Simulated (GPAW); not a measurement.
Consider SiC (zinc-blende (SiC)1-x(GeC)x, x = 0, F-43m).

```xyz
16
Lattice="0.0000 4.3600 4.3600 4.3600 0.0000 4.3600 4.3600 4.3600 0.0000" Properties=species:S:1:pos:R:3 pbc="T T T"
Si    0.0000    0.0000    0.0000
C     1.0900    1.0900    1.0900
Si    2.1800    2.1800    0.0000
C     3.2700    3.2700    1.0900
Si    2.1800    0.0000    2.1800
C     3.2700    1.0900    3.2700
Si    4.3600    6.5400    6.5400
C     5.4500    3.2700    3.2700
Si    0.0000    2.1800    2.1800
C     1.0900    3.2700    3.2700
Si    6.5400    4.3600    6.5400
C     3.2700    5.4500    3.2700
Si    2.1800    2.1800    4.3600
C     3.2700    3.2700    5.4500
Si    4.3600    4.3600    4.3600
C     5.4500    5.4500    5.4500
```

Absorber: atom 2, with 4 Si at 1.89 Å (tetrahedral). Method: GPAW, PBE, excited-electron core hole (neutral cell), 16-atom cell with 6.2 Å between holes, 5×5×5 k points, dipole transitions, Gaussian full width 0.9 eV up to 4 eV, rising linearly to 3.5 eV at 25 eV.

Predict the near-edge structure at the C K edge.

Main maxima up to 24 eV above the zero (height): 3.2 eV (1.27), 6.1 eV (1.96), 8.3 eV (2.23), 11.4 eV (1.34) and 19.4 eV (1.13). A K edge sees empty p states on the absorber. The total-energy difference is 289.90 eV. One term is added: -6.71 eV, since the hole is spin-paired here and a spin-polarised one costs that much less in the free atom (computed apart). The photon energy is then 283.19 eV. The functional leaves an error of a few eV in such absolute values.

The C K spectrum (energy from the bottom of the conduction band, which holds the excited electron; intensity scaled to a mean of 1 over the first 20 eV):

| E (eV) | intensity |
| --- | --- |
| -2.00 | 0.00 |
| -1.25 | 0.00 |
| -0.50 | 0.00 |
| 0.25 | 0.02 |
| 1.00 | 0.10 |
| 1.75 | 0.36 |
| 2.50 | 0.85 |
| 3.25 | 1.27 |
| 4.00 | 1.13 |
| 4.75 | 0.97 |
| 5.50 | 1.69 |
| 6.25 | 1.95 |
| 7.00 | 1.87 |
| 7.75 | 2.07 |
| 8.50 | 2.20 |
| 9.25 | 1.70 |
| 10.00 | 1.19 |
| 10.75 | 1.20 |
| 11.50 | 1.33 |
| 12.25 | 0.96 |
| 13.00 | 0.47 |
| 13.75 | 0.28 |
| 14.50 | 0.30 |
| 15.25 | 0.36 |
| 16.00 | 0.39 |
| 16.75 | 0.44 |
| 17.50 | 0.61 |
| 18.25 | 0.88 |
| 19.00 | 1.09 |
| 19.75 | 1.11 |
| 20.50 | 0.97 |
| 21.25 | 0.82 |
| 22.00 | 0.75 |
| 22.75 | 0.73 |
| 23.50 | 0.70 |
| 24.25 | 0.65 |

The holes are only 6.2 Å apart, so the shape is probably not converged with cell size; no larger cell was run here. The mesh is coarse (0.25 Å⁻¹ between points), so small maxima may be mesh ripples.

Wall times of the underlying runs (GPAW, PBE, SiC, 16 atoms, cutoff 500 eV), all on 4 MPI ranks of Arm Neoverse V1, shared host:

| run | k-mesh | spectrum's k-mesh | empty bands | core hole | wall time |
| --- | --- | --- | --- | --- | --- |
| SCF | 5×5×5 | – | – | – | 26 s |
| core-level spectrum | 3×3×3 | 5×5×5 | 87 | XCH | 58 s |

[Banner, clock and machine lines of the logs are left out without a mark of their own.]

[Logs are printed without paths, hosts, clocks, repeated set-up lines and the standing remarks that a program may print on its own settings, such as how far it seeks lower states.]

[Hosts, paths, dates, database ids (printed as entryN), source tags and the programs' standing remarks are cut or masked in the printed files.]

[Lists of maxima count a maximum above −3 eV only where it reaches 4 % of the highest in the window and stands out from its surroundings by 2 % of it (1.5 % where it reaches 55 %); shoulders and weaker maxima are passed over, and of the rest the first, up to two pre-edge ones and the few strongest are named.]
